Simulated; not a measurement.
# Ta chain started as a dimerised line: one chain at several levels of theory

Wanted: the relaxed geometry and the open channels of the Ta chain started as a dimerised line, by several methods.

Program: an electronic-structure code. Level of theory: DFT PBE, plane waves, PAW; relaxation of a chain's period, in the first sound run; inputs show where later runs differ. Results are calculated unless marked as measured.

**1. The structure**

The cell holds 2 atoms: 2 Ta. Its edges and angles: a = 7.500 Å, b = 7.500 Å, c = 6.460 Å, α = 90.0°, β = 90.0°, γ = 90.0°. Vacuum lies along a and b. The structure's axis is c.

**2. The relaxed wire, level PBE, cutoff 420 eV**

Band widths follow the bond lengths, so the chain is relaxed first. The atoms and the third cell vector are free; the box across stays fixed as vacuum. Moments are seeded so that a magnetic state can form if it lies lower. A Fermi-Dirac smearing is set since the result may be a metal. The pressure printed is a third of the stress's trace over the whole box, vacuum included; only the stress along the axis is relaxed.

File input.yaml:

```yaml
crystal:
  lattice:
    - [7.5, 0.0, 0.0]
    - [0.0, 7.5, 0.0]
    - [0.0, 0.0, 6.46]
  atoms:
    - { symbol: Ta, position: [0.5, 0.5, 0.0], spin: 2.0 }
    - { symbol: Ta, position: [0.5, 0.5, 0.45], spin: 2.0 }
magnetization:
  spin_polarized: true
kpoints:
  mp_grid: { grid: [1, 1, 13] }
scf:
  occupations: { method: fermi_dirac, width: 0.05 }
hamiltonian:
  xc: pbe
relax:
  cell: { fix: [a, b, alpha, beta, gamma] }
  max_steps: 60
```

The run is started by

```
$ dft run input.yaml --threads 4 --pin off --max-ram 8192MiB --backend cpu --events-out ev --progress --plain --runs-dir out
```

Numbers of over 12 decimals in the logs are rounded to 6 here.

Output:

```text
Engine: dft, x86_64-unknown-linux-gnu
Pseudopotentials: kind: paw
Pseudopotential: Ta, paw, valence charge 13, recommended cutoff 420 eV (normal), Ta.paw
Functional definition: PBE
  parameter kappa = 0.804
  parameter beta = 0.066725
  exchange = pbe_x(kappa = kappa, mu = beta*pi^2/3)
  correlation = pbe_c(beta = beta)
Crystal: 2 atoms, lattice volume = 363.375 Å³
Basis set: ecut = 420 eV, 7069 PW (Γ), exchange–correlation on 108×108×90 points (8 copies of the dense FFT grid, shifted against one another)
Bands: 19, of which v1, the nominal top of the filled ones, is band 13 counted from 1 (12 counted from 0)
Symmetry: 16 space group operations
Space group: P4/mmm (ITA 123), of the structure as read, at distance tolerance 7.1e-5 Å
Magnetic group: BNS 123.339 (UNI 999), of the structure as read, at distance tolerance 7.1e-5 Å
k-points: 7 of 13
Non-local potential: Ta, projectors of the file, l = 0: 3, l = 1: 2, l = 2: 2, l = 3: 1
PAW form: soft (Blöchl's): semilocal exchange-correlation on the pseudo side does not see the compensation charge
PAW one-centre angular grid: Ta, 590 points (default); XC on 64 Gauss nodes
Initial density: superposition of atomic densities (neutral atoms: chi_scale 0, normalization atom)
Starting moments: Σ|m| = 4 μB on 2 of 2 sites
Initial wavefunctions: pseudopotential atomic-orbital guess
Functional: x = pbe(κ = 0.804, μ = 0.219515), c = pbe(β = 0.066725)
SCF iter   1: F=—  HF=-19851.855936 eV  |F-HF|=—  |Δ(HF+E_count)|=         —  Δρ=9.93e-3 (↑7.78e-3 ↓9.93e-3)  dr2=1.86e0  dr2_m=9.63e-2  M=4.124 μB ∫|m|=4.124 μB  β_m=0.30  ethr=3.10e-3  ⟨swp⟩=6.0  Hψ=2570  notcnv=0
Mixer restart at iter 1: flushing history
automatic band count: the SCF goes on with 23 bands, as 19 were too few: the levels above may hold too much charge
preconditioner: auto → LDOS  [metal: Δε(μ)=0.036 eV  Ē_g=2.845 eV  σ=0.050 eV  W_gap=0.18  n_scr=30 (ndim 8)  ℏωp=6.2 eV  f_vac=0.577  D(μ)=7.48/eV (n_scr^D=38)]
spin=Collinear: LDOS preconditioning applied to the charge; magnetization (m = ρ↑ − ρ↓) channel mixes plain (no charge-response kernel on spin).
SCF iter   2: F=—  HF=-19851.664933 eV  |F-HF|=—  |Δ(HF+E_count)|=   1.91e-1  Δρ=6.73e-3 (↑5.06e-3 ↓6.73e-3)  dr2=6.94e-1  dr2_m=5.14e-2  M=4.243 μB ∫|m|=4.243 μB  β_m=0.53  ethr=3.10e-3  ⟨swp⟩=1.9  Hψ=511  notcnv=0  defer=12
SCF iter   3: F=—  HF=-19851.676856 eV  |F-HF|=—  |Δ(HF+E_count)|=   1.19e-2  Δρ=2.53e-3 (↑2.53e-3 ↓2.13e-3)  dr2=4.23e-2  dr2_m=1.19e-2  M=4.548 μB ∫|m|=4.567 μB  β_m=0.76  ethr=2.67e-3  ⟨swp⟩=2.0  Hψ=514  notcnv=0  defer=12
SCF iter   4: F=—  HF=-19851.773277 eV  |F-HF|=—  |Δ(HF+E_count)|=         —  Δρ=3.33e-3 (↑3.33e-3 ↓2.64e-3)  dr2=2.38e-2  dr2_m=2.31e-2  M=5.204 μB ∫|m|=5.230 μB  β_m=0.76  ethr=1.63e-4  ⟨swp⟩=3.2  Hψ=723  notcnv=0  defer=11
Mixer restart at iter 4: flushing history
SCF iter   5: F=—  HF=-19851.792118 eV  |F-HF|=—  |Δ(HF+E_count)|=   1.88e-2  Δρ=2.36e-3 (↑2.36e-3 ↓1.89e-3)  dr2=1.26e-2  dr2_m=1.17e-2  M=5.494 μB ∫|m|=5.516 μB  β_m=0.55  ethr=9.14e-5  ⟨swp⟩=2.7  Hψ=589  notcnv=0  defer=11
SCF iter   6: F=—  HF=-19851.826061 eV  |F-HF|=—  |Δ(HF+E_count)|=   3.39e-2  Δρ=2.87e-3 (↑2.87e-3 ↓2.78e-3)  dr2=2.46e-2  dr2_m=2.11e-2  M=6.266 μB ∫|m|=6.268 μB  β_m=0.27  ethr=4.84e-5  ⟨swp⟩=2.4  Hψ=617  notcnv=0  defer=11
SCF iter   7: F=—  HF=-19851.836929 eV  |F-HF|=—  |Δ(HF+E_count)|=   1.09e-2  Δρ=2.55e-3 (↑2.48e-3 ↓2.55e-3)  dr2=1.51e-2  dr2_m=1.74e-2  M=6.591 μB ∫|m|=6.591 μB  β_m=0.95  ethr=4.84e-5  ⟨swp⟩=2.6  Hψ=641  notcnv=0  defer=13
SCF iter   8: F=-19851.877029 eV  HF=-19851.873254 eV  |F-HF|=3.78e-3  |Δ(HF+E_count)|=   3.63e-2  Δρ=1.09e-3 (↑1.09e-3 ↓5.33e-4)  dr2=4.41e-3  dr2_m=1.24e-3  M=7.158 μB ∫|m|=7.158 μB  β_m=0.94  ethr=4.84e-5  ⟨swp⟩=2.5  Hψ=667  notcnv=0  defer=13
SCF iter   9: F=-19851.871212 eV  HF=-19851.873255 eV  |F-HF|=2.04e-3  |Δ(HF+E_count)|=   9.07e-7  Δρ=2.62e-3 (↑2.44e-3 ↓2.62e-3)  dr2=1.54e-2  dr2_m=1.74e-2  M=7.082 μB ∫|m|=7.082 μB  β_m=0.87  ethr=1.70e-5  ⟨swp⟩=2.2  Hψ=691  notcnv=0  defer=12  recentre
SCF iter  10: F=-19851.880294 eV  HF=-19851.880520 eV  |F-HF|=2.26e-4  |Δ(HF+E_count)|=   7.27e-3  Δρ=5.47e-4 (↑3.05e-4 ↓5.47e-4)  dr2=1.11e-3  dr2_m=3.83e-4  M=7.274 μB ∫|m|=7.274 μB  β_m=0.81  ethr=1.70e-5  ⟨swp⟩=2.1  Hψ=633  notcnv=0  defer=12
SCF iter  11: F=-19851.879449 eV  HF=-19851.880932 eV  |F-HF|=1.48e-3  |Δ(HF+E_count)|=   4.12e-4  Δρ=1.30e-3 (↑1.15e-3 ↓1.30e-3)  dr2=3.30e-3  dr2_m=4.11e-3  M=7.330 μB ∫|m|=7.330 μB  β_m=0.90  ethr=4.26e-6  ⟨swp⟩=2.0  Hψ=612  notcnv=0  defer=12  recentre
SCF iter  12: F=-19851.880558 eV  HF=-19851.880581 eV  |F-HF|=2.31e-5  |Δ(HF+E_count)|=   3.50e-4  Δρ=3.18e-4 (↑3.00e-4 ↓3.18e-4)  dr2=2.19e-4  dr2_m=2.87e-4  M=7.263 μB ∫|m|=7.263 μB  β_m=0.82  ethr=4.26e-6  ⟨swp⟩=2.1  Hψ=600  notcnv=0  defer=12
SCF iter  13: F=-19851.880704 eV  HF=-19851.880738 eV  |F-HF|=3.43e-5  |Δ(HF+E_count)|=   1.57e-4  Δρ=2.21e-4 (↑2.04e-4 ↓2.21e-4)  dr2=1.03e-4  dr2_m=1.28e-4  M=7.278 μB ∫|m|=7.278 μB  β_m=0.91  ethr=8.41e-7  ⟨swp⟩=2.0  Hψ=396  notcnv=0  defer=12
SCF iter  14: F=-19851.880766 eV  HF=-19851.880773 eV  |F-HF|=6.78e-6  |Δ(HF+E_count)|=   3.46e-5  Δρ=8.66e-5 (↑7.47e-5 ↓8.66e-5)  dr2=1.54e-5  dr2_m=1.84e-5  M=7.296 μB ∫|m|=7.296 μB  β_m=0.96  ethr=3.96e-7  ⟨swp⟩=2.0  Hψ=490  notcnv=0  defer=12
SCF iter  15: F=-19851.880772 eV  HF=-19851.880774 eV  |F-HF|=2.38e-6  |Δ(HF+E_count)|=   1.26e-6  Δρ=5.21e-5 (↑4.55e-5 ↓5.21e-5)  dr2=5.09e-6  dr2_m=6.82e-6  M=7.294 μB ∫|m|=7.294 μB  β_m=0.98  ethr=5.92e-8  ⟨swp⟩=2.0  Hψ=391  notcnv=0  defer=12
SCF iter  16: F=-19851.880775 eV  HF=-19851.880775 eV  |F-HF|=1.17e-7  |Δ(HF+E_count)|=   6.41e-7  Δρ=8.19e-6 (↑8.19e-6 ↓8.02e-6)  dr2=2.33e-7  dr2_m=1.70e-7  M=7.292 μB ∫|m|=7.292 μB  β_m=0.99  ethr=1.96e-8  ⟨swp⟩=2.0  Hψ=460  notcnv=0  defer=12
SCF iter  17: F=-19851.880775 eV  HF=-19851.880775 eV  |F-HF|=2.48e-9  |Δ(HF+E_count)|=   1.00e-7  Δρ=2.89e-6 (↑2.89e-6 ↓1.04e-6)  dr2=3.82e-8  dr2_m=7.31e-9  M=7.292 μB ∫|m|=7.292 μB  β_m=0.99  ethr=8.97e-10  ⟨swp⟩=2.0  Hψ=482  notcnv=0  defer=12
SCF iter  18: F=-19851.880775 eV  HF=-19851.880775 eV  |F-HF|=2.95e-9  |Δ(HF+E_count)|=   2.52e-8  Δρ=1.73e-6 (↑1.73e-6 ↓7.79e-7)  dr2=1.62e-8  dr2_m=3.98e-9  M=7.292 μB ∫|m|=7.292 μB  ethr=1.47e-10  ⟨swp⟩=2.1  Hψ=1017  notcnv=0
at 1 of the mixer's solves, the last at iteration 7, it left a direction of its history that read negative out of its fit and stepped the other way along it
SCF 1 converged in 18 iterations: F = -19851.880775 eV  dr2 = 1.62e-8
[...]
SCF 3 converged in 13 iterations: F = -19853.463205 eV  dr2 = 5.94e-10
relax step   3: F+E_penalty+E_count = -19853.46320537 eV  Δ(F+E_penalty+E_count) = -1.112e0 eV  max|allowed force component| = 3.004e0 eV/Å  Δτ_max = 0.0974 Å  P = -2.310 GPa  Ω = 327.710 Å³  energy of the carried Pulay correction = +1.043e-3 eV  fix = [a, b, alpha, beta, gamma]  reactions: a -0.286, b -0.286 GPa  (13 SCF iters, dr2 threshold 2.00e-7 eV, accepted)
[...]
relax step   4: F+E_penalty+E_count = -19853.84599809 eV  Δ(F+E_penalty+E_count) = -3.828e-1 eV  max|allowed force component| = 4.897e0 eV/Å  Δτ_max = 0.1948 Å  P = +0.474 GPa  Ω = 317.245 Å³  energy of the carried Pulay correction = +1.369e-3 eV  fix = [a, b, alpha, beta, gamma]  reactions: a -0.279, b -0.279 GPa  (8 SCF iters, dr2 threshold 2.00e-7 eV, accepted)
[...]
relax step   5: F+E_penalty+E_count = -19854.38664571 eV  Δ(F+E_penalty+E_count) = -5.406e-1 eV  max|allowed force component| = 1.388e0 eV/Å  Δτ_max = 0.1923 Å  P = -1.507 GPa  Ω = 299.991 Å³  energy of the carried Pulay correction = +1.931e-3 eV  fix = [a, b, alpha, beta, gamma]  reactions: a -0.284, b -0.284 GPa  (8 SCF iters, dr2 threshold 2.00e-7 eV, accepted)
[...]
relax step   6: F+E_penalty+E_count = -19854.60422372 eV  Δ(F+E_penalty+E_count) = -2.176e-1 eV  max|allowed force component| = 4.185e-1 eV/Å  Δτ_max = 0.0399 Å  P = -0.375 GPa  Ω = 282.132 Å³  energy of the carried Pulay correction = +2.543e-3 eV  fix = [a, b, alpha, beta, gamma]  reactions: a -0.297, b -0.297 GPa  (7 SCF iters, dr2 threshold 2.00e-7 eV, accepted)
[...]
relax step   7: F+E_penalty+E_count = -19854.60775876 eV  Δ(F+E_penalty+E_count) = -3.535e-3 eV  max|allowed force component| = 3.691e-3 eV/Å  Δτ_max = 0.0066 Å  P = -0.155 GPa  Ω = 281.077 Å³  energy of the carried Pulay correction = +2.581e-3 eV  fix = [a, b, alpha, beta, gamma]  reactions: a -0.298, b -0.298 GPa  (7 SCF iters, dr2 threshold 2.00e-7 eV, accepted)
[...]
relax step   8: F+E_penalty+E_count = -19854.60794465 eV  Δ(F+E_penalty+E_count) = -1.859e-4 eV  max|allowed force component| = 1.444e-2 eV/Å  Δτ_max = 0.0035 Å  P = -0.205 GPa  Ω = 281.843 Å³  energy of the carried Pulay correction = +2.554e-3 eV  fix = [a, b, alpha, beta, gamma]  reactions: a -0.297, b -0.297 GPa  (5 SCF iters, dr2 threshold 4.30e-8 eV, accepted)
[...]
relax step   9: F+E_penalty+E_count = -19854.60797357 eV  Δ(F+E_penalty+E_count) = -2.892e-5 eV  max|allowed force component| = 4.402e-4 eV/Å  Δτ_max = 0.0010 Å  P = -0.198 GPa  Ω = 281.678 Å³  energy of the carried Pulay correction = +2.559e-3 eV  fix = [a, b, alpha, beta, gamma]  reactions: a -0.297, b -0.297 GPa  (4 SCF iters, dr2 threshold 1.30e-8 eV, accepted)
Basis set: ecut = 420 eV, 5529 PW (Γ), exchange–correlation on 108×108×72 points (8 copies of the dense FFT grid, shifted against one another)
Initial wavefunctions: pseudopotential atomic-orbital guess (no wavefunctions were taken with the density)
iter 1 solved again at ethr=2.50e-7 eV; its pass at ethr=3.10e-3 eV (dr2=6.50e-5 eV) is discarded
SCF iter   1: F=—  HF=-19854.607293 eV  |F-HF|=—  |Δ(HF+E_count)|=         —  Δρ=2.64e-5 (↑2.64e-5 ↓2.53e-5)  dr2=7.38e-7  dr2_m=3.17e-8  M=1.975 μB ∫|m|=2.030 μB  β_m=0.65  ethr=2.50e-7  ⟨swp⟩=3.7  Hψ=2418  notcnv=0
spin=Collinear: Resta preconditioning applied to the charge; magnetization (m = ρ↑ − ρ↓) channel mixes plain (no charge-response kernel on spin).
SCF iter   2: F=—  HF=-19854.607146 eV  |F-HF|=—  |Δ(HF+E_count)|=   1.48e-4  Δρ=9.69e-6 (↑9.69e-6 ↓9.26e-6)  dr2=9.62e-8  dr2_m=4.31e-9  M=1.975 μB ∫|m|=2.030 μB  β_m=0.65  ethr=2.84e-9  ⟨swp⟩=2.4  Hψ=438  notcnv=0
SCF iter   3: F=—  HF=-19854.607146 eV  |F-HF|=—  |Δ(HF+E_count)|=   2.88e-7  Δρ=4.46e-7 (↑4.46e-7 ↓4.05e-7)  dr2=8.61e-10  dr2_m=1.71e-11  M=1.975 μB ∫|m|=2.030 μB  β_m=0.74  ethr=3.70e-10  ⟨swp⟩=2.3  Hψ=427  notcnv=0
SCF iter   4: F=—  HF=-19854.607146 eV  |F-HF|=—  |Δ(HF+E_count)|=  5.75e-10  Δρ=8.18e-8 (↑8.18e-8 ↓7.86e-8)  dr2=6.22e-11  dr2_m=2.33e-12  M=1.975 μB ∫|m|=2.030 μB  β_m=0.83  ethr=3.31e-12  ⟨swp⟩=2.4  Hψ=513  notcnv=0
SCF iter   5: F=—  HF=-19854.607146 eV  |F-HF|=—  |Δ(HF+E_count)|=  5.82e-11  Δρ=1.74e-8 (↑1.18e-8 ↓1.74e-8)  dr2=5.48e-12  dr2_m=2.21e-13  M=1.975 μB ∫|m|=2.030 μB  β_m=0.83  ethr=1.00e-12  ⟨swp⟩=2.1  Hψ=391  notcnv=0
SCF iter   6: F=-19854.607146 eV  HF=-19854.607146 eV  |F-HF|=3.64e-12  |Δ(HF+E_count)|=  2.18e-11  Δρ=9.58e-9 (↑9.58e-9 ↓7.36e-9)  dr2=8.07e-13  dr2_m=6.17e-14  M=1.975 μB ∫|m|=2.030 μB  ethr=1.00e-12  ⟨swp⟩=4.1  Hψ=1118  notcnv=0
SCF 10 converged in 6 iterations: F = -19854.607146 eV  dr2 = 8.07e-13
relax step  10: F+E_penalty+E_count = -19854.60714590 eV  Δ(F+E_penalty+E_count) = +8.277e-4 eV  max|allowed force component| = 1.231e-3 eV/Å  Δτ_max = 0.0000 Å  P = -0.201 GPa  Ω = 281.678 Å³  fix = [a, b, alpha, beta, gamma]  reactions: a -0.299, b -0.299 GPa  stress off target by 4.39e-3 GPa on what of the cell is left free  SCF on the basis re-selected at this cell (its energy is not comparable with the rows above)  (6 SCF iters)
basis re-selected at this cell: Δ(F+E_penalty+E_count) = +8.277e-4 eV, ΔP = -0.002 GPa vs the last step (what re-selecting the basis moved, of the pressure what is left beyond the Pulay correction that the steps carried, after the strain that the cell walked since its last selection, with what the two solves' SCF thresholds leave and, on support functions, any second-order correction that the steps lacked; it is no measure of the basis error at this ecutwfc). The dense FFT grid was sized anew with the basis: this SCF ran on 54×54×36 points, the steps before it on 54×54×45, so part of this shift can come from that change (see relax.cell in the input reference). [rest of the remark cut]
SCF converged after 6 iterations
Magnetization: 1.9754 μB (13.9877 up, 12.0123 down)
Absolute magnetization: 2.0299 μB (∫|ρ↑−ρ↓|, with the PAW one-centre terms)
Spin contamination: 0.0094 ħ² per cell (⟨S²⟩ above its minimum at these occupations)
Per-site moments (μB) at R_I (Å): [(0.357058, 0.889015), (0.357058, 0.889015)]
Free energy (F): -19854.607146 eV
Harris-Foulkes:  -19854.607146 eV  (|F-HF|=3.64e-12)
Internal energy: -19854.601190 eV  (E = F + TS)
E sigma→0 (E₀):  -19854.604168 eV
Entropy (-TS):   -0.005956 eV (-2.978 meV/atom)
Fermi energy:    -0.730616 eV
--- Per-component energies (eV) ---
  E_band       = -718.509248
  E_kinetic    = 729.944251
  E_local      = -4733.403961  (includes V_loc(G=0)·N_el)
  E_nonlocal   = 35.686046
  E_hartree    = 1936.935641
  E_xc         = -429.259943
  E_vxc        = -397.651306  (∫ρ·V_xc dr)
  E_paw        = -16794.654054  (= ΣΔE_a)
  E_vpaw       = -226.955850  (= ΣTr[D̂ρ^β])
  E_aug_tail   = 0.000311  (compensation charges beyond the density's cutoff)
  E_ewald      = -599.849481
  E_smearing   = -0.005956  (= −TS)
  E_closure    = -0.000000  (closes the sum)
  Σ components = -19854.607146   (vs F -19854.607146, Δ=0.00e0)
--- Forces (eV/Å), atoms counted from 1 ---
  atom   1  Ta     0.00000000     0.00000000    -0.00123094
  atom   2  Ta     0.00000000     0.00000000     0.00123094
  max |Σ_I F_I| component: 1.01e-28 eV/Å
--- Stress (GPa, compression-positive) ---
       -0.298959       0.000000       0.000000
        0.000000      -0.298959       0.000000
        0.000000       0.000000      -0.004394
  P = ⅓ Tr σ = -0.2008 GPa (-2.008 kbar)
--- Relaxed structure (9 steps of the walk, 9 accepted, 1 SCFs on fresh bases) ---
  F+E_penalty+E_count = -19854.60714590 eV   max|allowed force component| = 1.231e-3 eV/Å   (the final SCF, on the basis selected at the relaxed cell)
  cell:  # Å, volume = 281.6780 Å³
    - [7.5, 0.0, 0.0]
    - [0.0, 7.5, 0.0]
    - [0.0, 0.0, 5.007608]
  atoms:
    - { symbol: Ta, position: [0.5, 0.5, 0.00980866] }
    - { symbol: Ta, position: [0.5, 0.5, 0.440191] }
```

The job ended after 38 s (4 threads of Intel Xeon 6975P-C (Granite Rapids), shared host; peak memory 0.72 GiB; 76 s of CPU time).

The steps of the relaxation:

| step | energy less that of the first step (eV) | largest force component (eV/Å) | pressure (GPa) | volume (Å³) |
| --- | --- | --- | --- | --- |
| 1 | 0.0000 | 0.4750 | -1.14 | 363.37 |
| 2 | -0.4705 | 2.0863 | -2.02 | 345.70 |
| 3 | -1.5824 | 3.0042 | -2.31 | 327.71 |
| 4 | -1.9652 | 4.8970 | 0.47 | 317.25 |
| 5 | -2.5059 | 1.3882 | -1.51 | 299.99 |
| 6 | -2.7234 | 0.4185 | -0.37 | 282.13 |
| 7 | -2.7270 | 0.0037 | -0.15 | 281.08 |
| 8 | -2.7272 | 0.0144 | -0.20 | 281.84 |
| 9 | -2.7272 | 0.0004 | -0.20 | 281.68 |
| 10* | -2.7264 | 0.0012 | -0.20 | 281.68 |

Relaxation steps marked * repeat the geometry before them on a plane-wave basis chosen anew for their cell, so energy and pressure can jump there.

The run keeps the 16 symmetry operations that it works with, so distortions that break them were not tested.

| cell as run | before | after | change |
| --- | --- | --- | --- |
| c (Å) | 6.460 | 5.008 | -22.5 % |

The atoms that moved most (Å, along periodic axes as changes of fractional coordinates times the final cell, across vacuum about the mean position):

| atom | dx | dy | dz | length |
| --- | --- | --- | --- | --- |
| Ta1 | 0.000 | 0.000 | 0.049 | 0.049 |
| Ta2 | 0.000 | 0.000 | -0.049 | 0.049 |

Final coordinates:

```xyz
2
Lattice="7.5000 0.0000 0.0000 0.0000 7.5000 0.0000 0.0000 0.0000 5.0076" Properties=species:S:1:pos:R:3
Ta    3.7500    3.7500    0.0491
Ta    3.7500    3.7500    2.2043
```

This step gave:

```yaml
energy_at_zero_smearing: -19854.6042 eV
total_moment: 1.975 μB
absolute_moment: 2.030 μB
cell_length_along_the_wire: 5.008 Å
```

Site moment by atom:

| atom | site moment (μB) |
| --- | --- |
| Ta1 | 0.357 |
| Ta2 | 0.357 |

The cell's length comes to 5.008 Å with an absolute moment of 2.03 μB a cell. That is -22 % against the start, more than a small adjustment.

The cell shrank by 22.5 % in its periodic edges. From the first step to the last the energy fell by 2.726 eV, across changes of basis, and the largest move was 0.049 Å (Ta1 and 1 other atom alike).

(Part 1 of 4 ends here.)

[Logs are printed without paths, hosts, clocks, repeated set-up lines and the standing remarks that a program may print on its own settings, such as how far it seeks lower states.]

[Hosts, paths, dates, database ids (printed as entryN), source tags and the programs' standing remarks are cut or masked in the printed files.]
